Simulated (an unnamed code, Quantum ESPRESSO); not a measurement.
# Band line-up of the InP/MgSe(110) superlattice, 5 + 5 layers, a = 5.855 Å, part 3 of 7

Aim: valence and conduction offsets of the InP/MgSe(110) superlattice, 5 + 5 layers, a = 5.855 Å from the line-up of mean potentials.

Quantum ESPRESSO 7.5; plane-wave DFT, LDA, GBRV ultrasoft pseudopotentials; cross-check by the unnamed code with PAW datasets.

So far. Step 3 (SCF with pw.x of bulk InP): The run needed 8 iterations to bring the estimated error under 1e-07 Ry. Step 6 (Planar and running averages of bulk InP): In a crystal the running mean should be flat; that of average.x keeps a ripple of 0.26 eV. The line-up therefore uses an exact Fourier window on the same potential.

## (7) SCF with pw.x of bulk MgSe

System of this step: MgSe, zinc blende at a = 5.855 Å. It takes space group F-43m (No. 216, cubic). The conventional cell has a = 5.855 Å, b = 5.855 Å, c = 5.855 Å, α = 90.00°, β = 90.00°, γ = 90.00°. Nearest to Mg lie 4 Se at 2.54 Å. Se has 4 Mg at 2.54 Å nearest. Farther neighbours and most contacts between anions are not listed.

File b.in:

```
&control
  prefix = 'b'
  outdir = './out'
  pseudo_dir = './pseudo'
  calculation = 'scf'
  tprnfor = .true.
/
&system
  ibrav = 0
  nat = 4
  ntyp = 2
  ecutwfc = 40
  ecutrho = 200
  occupations = 'smearing'
  smearing = 'fd'
  degauss = 0.002
/
&electrons
  conv_thr = 1e-07
  mixing_beta = 0.5
  electron_maxstep = 120
/
ATOMIC_SPECIES
  Mg  24.3050  mg_lda_v1.4.uspp.F.UPF
  Se  78.9710  se_lda_v1.uspp.F.UPF
CELL_PARAMETERS angstrom
  5.85500000000000 0.00000000000000 0.00000000000000
  0.00000000000000 4.14011020384724 0.00000000000000
  0.00000000000000 0.00000000000000 4.14011020384724
ATOMIC_POSITIONS crystal
  Mg  0.000000000000 0.000000000000 0.000000000000
  Se  0.250000000000 0.500000000000 0.000000000000
  Mg  0.500000000000 0.500000000000 0.500000000000
  Se  0.750000000000 0.000000000000 0.500000000000
K_POINTS automatic
  6 8 8 0 0 0
```

On the command line:

```sh
OMP_NUM_THREADS=1 mpirun -n 4 pw.x -nk 4 -in b.in > b.out
```

What it wrote:

```text
[banner, memory and clock lines left out]
Program PWSCF v.7.5 starts

          URL

     Found identity + ( -0.5000  0.5000  0.5000) symmetry
     This is a supercell, fractional translations are disabled
     Message from routine setup:
     using ibrav=0 with symmetry is DISCOURAGED, use correct ibrav instead

     G-vector sticks info

     bravais-lattice index     =            0
     lattice parameter (alat)  =      11.0643  a.u.
     unit-cell volume          =     677.2473 (a.u.)^3
     number of atoms/cell      =            4
     number of atomic types    =            2
     number of electrons       =        32.00
     number of Kohn-Sham states=           20
     kinetic-energy cutoff     =      40.0000  Ry
     charge density cutoff     =     200.0000  Ry
     scf convergence threshold =      1.0E-07
     mixing beta               =       0.5000
     number of iterations used =            8  plain     mixing
     Exchange-correlation= SLA  PZ   NOGX NOGC
                           (   1   1   0   0   0   0   0)

     celldm(1)=  11.064346  celldm(2)=   0.000000  celldm(3)=   0.000000
     celldm(4)=   0.000000  celldm(5)=   0.000000  celldm(6)=   0.000000

     crystal axes: (cart. coord. in units of alat)
               a(1) = (   1.000000   0.000000   0.000000 )
               a(2) = (   0.000000   0.707107   0.000000 )
               a(3) = (   0.000000   0.000000   0.707107 )

     reciprocal axes: (cart. coord. in units 2 pi/alat)
               b(1) = (  1.000000  0.000000  0.000000 )
               b(2) = (  0.000000  1.414214  0.000000 )
               b(3) = (  0.000000  0.000000  1.414214 )

     PseudoPot. # 1 for Mg read from file:
     ./pseudo/mg_lda_v1.4.uspp.F.UPF
     Pseudo is Ultrasoft, Zval = 10.0
     Generated by new atomic code, or converted to UPF format
     Using radial grid of  821 points,  7 beta functions with:
                l(1) =   0
                l(2) =   0
                l(3) =   0
                l(4) =   1
                l(5) =   1
                l(6) =   2
                l(7) =   2
     Q(r) pseudized with  8 coefficients,  rinner =    1.200   1.200   1.200
                                                       1.200   1.200

     PseudoPot. # 2 for Se read from file:
     ./pseudo/se_lda_v1.uspp.F.UPF
     Pseudo is Ultrasoft + core correction, Zval =  6.0
     Generated by new atomic code, or converted to UPF format
     Using radial grid of  877 points,  6 beta functions with:
                l(1) =   0
                l(2) =   0
                l(3) =   1
                l(4) =   1
                l(5) =   2
                l(6) =   2
     Q(r) pseudized with  8 coefficients,  rinner =    1.300   1.300   1.300
                                                       1.300   1.300

     atomic species   valence    mass     pseudopotential
     Mg               10.00    24.30500     Mg( 1.00)
     Se                6.00    78.97100     Se( 1.00)

      8 Sym. Ops. (no inversion) found

   Cartesian axes

     site n.     atom                  positions (alat units)
         1        Mg     tau(   1) = (   0.0000000   0.0000000   0.0000000  )
         2        Se     tau(   2) = (   0.2500000   0.3535534   0.0000000  )
         3        Mg     tau(   3) = (   0.5000000   0.3535534   0.3535534  )
         4        Se     tau(   4) = (   0.7500000   0.0000000   0.3535534  )

     number of k points=    60  Fermi-Dirac smearing, width (Ry)=  0.0020
                       cart. coord. in units 2pi/alat
        k(    1) = (   0.0000000   0.0000000   0.0000000), wk =   0.0052083
        k(    2) = (   0.0000000   0.0000000   0.1767767), wk =   0.0208333
        k(    3) = (   0.0000000   0.0000000   0.3535534), wk =   0.0208333
        k(    4) = (   0.0000000   0.0000000   0.5303301), wk =   0.0208333
        k(    5) = (   0.0000000   0.0000000  -0.7071068), wk =   0.0104167
        k(    6) = (   0.0000000   0.1767767   0.1767767), wk =   0.0208333
        k(    7) = (   0.0000000   0.1767767   0.3535534), wk =   0.0416667
        k(    8) = (   0.0000000   0.1767767   0.5303301), wk =   0.0416667
        k(    9) = (   0.0000000   0.1767767  -0.7071068), wk =   0.0208333
        k(   10) = (   0.0000000   0.3535534   0.3535534), wk =   0.0208333
        k(   11) = (   0.0000000   0.3535534   0.5303301), wk =   0.0416667
        k(   12) = (   0.0000000   0.3535534  -0.7071068), wk =   0.0208333
        k(   13) = (   0.0000000   0.5303301   0.5303301), wk =   0.0208333
        k(   14) = (   0.0000000   0.5303301  -0.7071068), wk =   0.0208333
        k(   15) = (   0.0000000  -0.7071068  -0.7071068), wk =   0.0052083
        k(   16) = (   0.1666667   0.0000000   0.0000000), wk =   0.0104167
        k(   17) = (   0.1666667   0.0000000   0.1767767), wk =   0.0416667
        k(   18) = (   0.1666667   0.0000000   0.3535534), wk =   0.0416667
        k(   19) = (   0.1666667   0.0000000   0.5303301), wk =   0.0416667
        k(   20) = (   0.1666667   0.0000000  -0.7071068), wk =   0.0208333
        k(   21) = (   0.1666667   0.1767767   0.1767767), wk =   0.0416667
        k(   22) = (   0.1666667   0.1767767   0.3535534), wk =   0.0833333
        k(   23) = (   0.1666667   0.1767767   0.5303301), wk =   0.0833333
        k(   24) = (   0.1666667   0.1767767  -0.7071068), wk =   0.0416667
        k(   25) = (   0.1666667   0.3535534   0.3535534), wk =   0.0416667
        k(   26) = (   0.1666667   0.3535534   0.5303301), wk =   0.0833333
        k(   27) = (   0.1666667   0.3535534  -0.7071068), wk =   0.0416667
        k(   28) = (   0.1666667   0.5303301   0.5303301), wk =   0.0416667
        k(   29) = (   0.1666667   0.5303301  -0.7071068), wk =   0.0416667
        k(   30) = (   0.1666667  -0.7071068  -0.7071068), wk =   0.0104167
        k(   31) = (   0.3333333   0.0000000   0.0000000), wk =   0.0104167
        k(   32) = (   0.3333333   0.0000000   0.1767767), wk =   0.0416667
        k(   33) = (   0.3333333   0.0000000   0.3535534), wk =   0.0416667
        k(   34) = (   0.3333333   0.0000000   0.5303301), wk =   0.0416667
        k(   35) = (   0.3333333   0.0000000  -0.7071068), wk =   0.0208333
        k(   36) = (   0.3333333   0.1767767   0.1767767), wk =   0.0416667
        k(   37) = (   0.3333333   0.1767767   0.3535534), wk =   0.0833333
        k(   38) = (   0.3333333   0.1767767   0.5303301), wk =   0.0833333
        k(   39) = (   0.3333333   0.1767767  -0.7071068), wk =   0.0416667
        k(   40) = (   0.3333333   0.3535534   0.3535534), wk =   0.0416667
[...]
k = 0.3333 0.0000 0.5303 (  2885 PWs)   bands (ev):

   -70.4347 -70.4346 -37.8736 -37.8734 -37.8724 -37.8723 -37.8721 -37.8721
    -8.2222  -8.0509  -0.1418   0.1188   2.1042   2.5499   2.7456   2.7983
     7.3587   7.9551   9.2270  10.1765

          k = 0.3333 0.0000-0.7071 (  2904 PWs)   bands (ev):

   -70.4347 -70.4346 -37.8737 -37.8736 -37.8723 -37.8722 -37.8722 -37.8721
    -8.1012  -8.1012  -0.1956  -0.1956   2.4518   2.4518   2.7135   2.7135
     7.5958   7.5958   9.6354   9.6354

          k = 0.3333 0.1768 0.1768 (  2887 PWs)   bands (ev):

   -70.4347 -70.4346 -37.8733 -37.8726 -37.8725 -37.8723 -37.8721 -37.8720
    -8.4466  -8.0863   0.4093   1.2855   1.8177   2.2420   2.4746   2.9762
     7.6492   7.7556   9.0049   9.6387

          k = 0.3333 0.1768 0.3536 (  2888 PWs)   bands (ev):

   -70.4347 -70.4346 -37.8734 -37.8730 -37.8726 -37.8723 -37.8722 -37.8720
    -8.3310  -8.0457   0.2329   0.7399   1.6346   2.3527   2.3806   2.9129
     7.8468   8.3246   9.2221   9.8653

          k = 0.3333 0.1768 0.5303 (  2897 PWs)   bands (ev):

   -70.4347 -70.4346 -37.8736 -37.8734 -37.8725 -37.8723 -37.8722 -37.8721
    -8.1867  -8.0266  -0.0518   0.1754   1.8263   2.4318   2.4828   2.6723
     7.7925   8.3283   8.9423   9.5662

          k = 0.3333 0.1768-0.7071 (  2902 PWs)   bands (ev):

   -70.4347 -70.4345 -37.8736 -37.8736 -37.8724 -37.8723 -37.8723 -37.8722
    -8.0717  -8.0717  -0.1149  -0.1149   2.2055   2.2055   2.5520   2.5520
     7.9070   7.9070   9.2666   9.2666

          k = 0.3333 0.3536 0.3536 (  2903 PWs)   bands (ev):

   -70.4347 -70.4346 -37.8734 -37.8731 -37.8728 -37.8724 -37.8723 -37.8721
    -8.2248  -7.9993   0.3398   0.6160   1.1743   1.9239   2.3854   2.7265
     8.3583   8.5383   9.2381   9.5678

          k = 0.3333 0.3536 0.5303 (  2907 PWs)   bands (ev):

   -70.4347 -70.4345 -37.8735 -37.8733 -37.8728 -37.8725 -37.8723 -37.8722
    -8.0955  -7.9691   0.1931   0.2928   1.2193   1.8099   2.3896   2.4252
     7.8812   8.2212   9.2876   9.7866

          k = 0.3333 0.3536-0.7071 (  2894 PWs)   bands (ev):

   -70.4347 -70.4345 -37.8735 -37.8735 -37.8727 -37.8725 -37.8724 -37.8723
    -7.9981  -7.9981   0.0948   0.0948   1.5924   1.5924   2.3274   2.3274
     7.8345   7.8345   9.5156   9.5156

          k = 0.3333 0.5303 0.5303 (  2904 PWs)   bands (ev):

   -70.4347 -70.4345 -37.8734 -37.8734 -37.8729 -37.8727 -37.8724 -37.8724
    -7.9899  -7.9192   0.3105   0.3792   0.9113   1.4859   2.0651   2.2077
     7.5198   7.9247   9.3706   9.8464

          k = 0.3333 0.5303-0.7071 (  2900 PWs)   bands (ev):

   -70.4347 -70.4345 -37.8735 -37.8735 -37.8728 -37.8727 -37.8725 -37.8724
    -7.9213  -7.9213   0.2773   0.2773   1.2447   1.2447   1.9751   1.9751
     7.5867   7.5867   9.4464   9.4464

          k = 0.3333-0.7071-0.7071 (  2888 PWs)   bands (ev):

   -70.4347 -70.4345 -37.8735 -37.8735 -37.8728 -37.8728 -37.8726 -37.8725
    -7.8884  -7.8884   0.2864   0.2865   1.3471   1.3471   1.6651   1.6651
     7.5341   7.5341   9.2204   9.2204

          k =-0.5000 0.0000 0.0000 (  2854 PWs)   bands (ev):

   -70.4347 -70.4346 -37.8729 -37.8727 -37.8723 -37.8723 -37.8721 -37.8721
    -8.3368  -8.3367   1.0931   1.0931   2.4426   2.4426   2.4426   2.4426
     7.6383   7.6383   8.7277   8.7277

          k =-0.5000 0.0000 0.1768 (  2882 PWs)   bands (ev):

   -70.4347 -70.4346 -37.8730 -37.8729 -37.8723 -37.8722 -37.8721 -37.8721
    -8.3038  -8.3038   0.8744   0.8744   2.4200   2.4200   2.4802   2.4802
     7.8385   7.8385   9.0586   9.0586

          k =-0.5000 0.0000 0.3536 (  2880 PWs)   bands (ev):

   -70.4347 -70.4346 -37.8733 -37.8732 -37.8722 -37.8722 -37.8722 -37.8721
    -8.2215  -8.2215   0.3502   0.3502   2.4894   2.4894   2.5750   2.5750
     7.8393   7.8393   9.5534   9.5535

          k =-0.5000 0.0000 0.5303 (  2904 PWs)   bands (ev):

   -70.4347 -70.4346 -37.8736 -37.8736 -37.8722 -37.8722 -37.8721 -37.8721
    -8.1348  -8.1348  -0.1328  -0.1327   2.6408   2.6408   2.6759   2.6759
     7.4746   7.4746   9.7649   9.7650

          k =-0.5000 0.0000-0.7071 (  2916 PWs)   bands (ev):

   -70.4347 -70.4346 -37.8737 -37.8737 -37.8722 -37.8722 -37.8721 -37.8721
    -8.0975  -8.0975  -0.3205  -0.3205   2.7197   2.7197   2.7197   2.7197
     7.2745   7.2745   9.9914   9.9915

          k =-0.5000 0.1768 0.1768 (  2876 PWs)   bands (ev):

   -70.4347 -70.4346 -37.8730 -37.8730 -37.8724 -37.8723 -37.8721 -37.8721
    -8.2713  -8.2713   0.7695   0.7695   2.1229   2.1229   2.6581   2.6581
     8.1929   8.1929   9.1955   9.1955

          k =-0.5000 0.1768 0.3536 (  2886 PWs)   bands (ev):

   -70.4347 -70.4346 -37.8733 -37.8732 -37.8724 -37.8723 -37.8721 -37.8721
    -8.1902  -8.1902   0.3879   0.3879   2.0132   2.0133   2.7353   2.7353
     8.3099   8.3099   9.3511   9.3512

          k =-0.5000 0.1768 0.5303 (  2886 PWs)   bands (ev):

   -70.4347 -70.4346 -37.8736 -37.8735 -37.8724 -37.8723 -37.8721 -37.8721
    -8.1049  -8.1049  -0.0492  -0.0492   2.1768   2.1768   2.7073   2.7073
     7.9311   7.9311   9.4160   9.4160

          k =-0.5000 0.1768-0.7071 (  2900 PWs)   bands (ev):

   -70.4347 -70.4345 -37.8737 -37.8736 -37.8724 -37.8722 -37.8722 -37.8722
    -8.0682  -8.0682  -0.2281  -0.2281   2.3312   2.3312   2.6290   2.6290
     7.7581   7.7581   9.3701   9.3702

          k =-0.5000 0.3536 0.3536 (  2912 PWs)   bands (ev):

   -70.4347 -70.4346 -37.8733 -37.8733 -37.8727 -37.8725 -37.8721 -37.8721
    -8.1122  -8.1122   0.3923   0.3923   1.5097   1.5098   2.6950   2.6950
     8.5973   8.5973   9.4509   9.4509

          k =-0.5000 0.3536 0.5303 (  2900 PWs)   bands (ev):

   -70.4347 -70.4345 -37.8735 -37.8734 -37.8727 -37.8726 -37.8722 -37.8722
    -8.0304  -8.0304   0.1730   0.1730   1.4809   1.4809   2.5032   2.5032
     8.4226   8.4226   9.2206   9.2206

          k =-0.5000 0.3536-0.7071 (  2904 PWs)   bands (ev):

   -70.4347 -70.4345 -37.8736 -37.8735 -37.8727 -37.8725 -37.8723 -37.8723
    -7.9953  -7.9953   0.0316   0.0316   1.6106   1.6106   2.3483   2.3483
     8.4849   8.4849   8.8660   8.8660

          k =-0.5000 0.5303 0.5303 (  2902 PWs)   bands (ev):

   -70.4347 -70.4345 -37.8734 -37.8734 -37.8729 -37.8728 -37.8724 -37.8723
    -7.9526  -7.9526   0.3745   0.3746   1.0675   1.0675   2.1520   2.1520
     8.2930   8.2930   9.6463   9.6464

          k =-0.5000 0.5303-0.7071 (  2920 PWs)   bands (ev):

   -70.4347 -70.4345 -37.8734 -37.8734 -37.8729 -37.8728 -37.8725 -37.8724
    -7.9192  -7.9192   0.3648   0.3649   1.1009   1.1009   1.9127   1.9127
     8.2675   8.2675   9.6460   9.6461

          k =-0.5000-0.7071-0.7071 (  2896 PWs)   bands (ev):

   -70.4347 -70.4345 -37.8734 -37.8734 -37.8729 -37.8729 -37.8726 -37.8725
    -7.8867  -7.8867   0.4845   0.4845   1.0700   1.0700   1.5905   1.5905
     8.1976   8.1977  10.3835  10.3836

     the Fermi energy is     4.2992 ev

!    total energy              =    -336.86313557 Ry
     estimated scf accuracy    <       0.00000001 Ry
     smearing contrib. (-TS)   =       0.00000000 Ry
     internal energy E=F+TS    =    -336.86313557 Ry

     The total energy is F=E-TS. E is the sum of the following terms:
     one-electron contribution =    -231.40059512 Ry
     hartree contribution      =     116.30445371 Ry
     xc contribution           =     -91.66015754 Ry
     ewald contribution        =    -130.10683662 Ry

     convergence has been achieved in   7 iterations

     Forces acting on atoms (cartesian axes, Ry/au):

     atom    1 type  1   force =     0.00000000    0.00000000    0.00000000
     atom    2 type  2   force =    -0.00000420    0.00000000    0.00000000
     atom    3 type  1   force =     0.00000000    0.00000000    0.00000000
     atom    4 type  2   force =     0.00000420    0.00000000    0.00000000

     Total force =     0.000006     Total SCF correction =     0.000058
     SCF correction compared to forces is large: reduce conv_thr to get better values

     XML data file, charge density, pseudopotentials, collected wavefunctions

```

This step gave:

```
free energy  : -4583.2564 eV
Fermi energy : 4.299 eV
```

[end of part 3 of 7]

[Logs are printed without paths, hosts, clocks, repeated set-up lines and the standing remarks that a program may print on its own settings, such as how far it seeks lower states.]

[Hosts, paths, dates, database ids (printed as entryN), source tags and the programs' standing remarks are cut or masked in the printed files.]

[Maps of the electrostatic potential energy from the unnamed code leave out the sawtooth potential of an applied field or a dipole correction, so their vacuum need not be flat; planar profiles and work functions include it.]
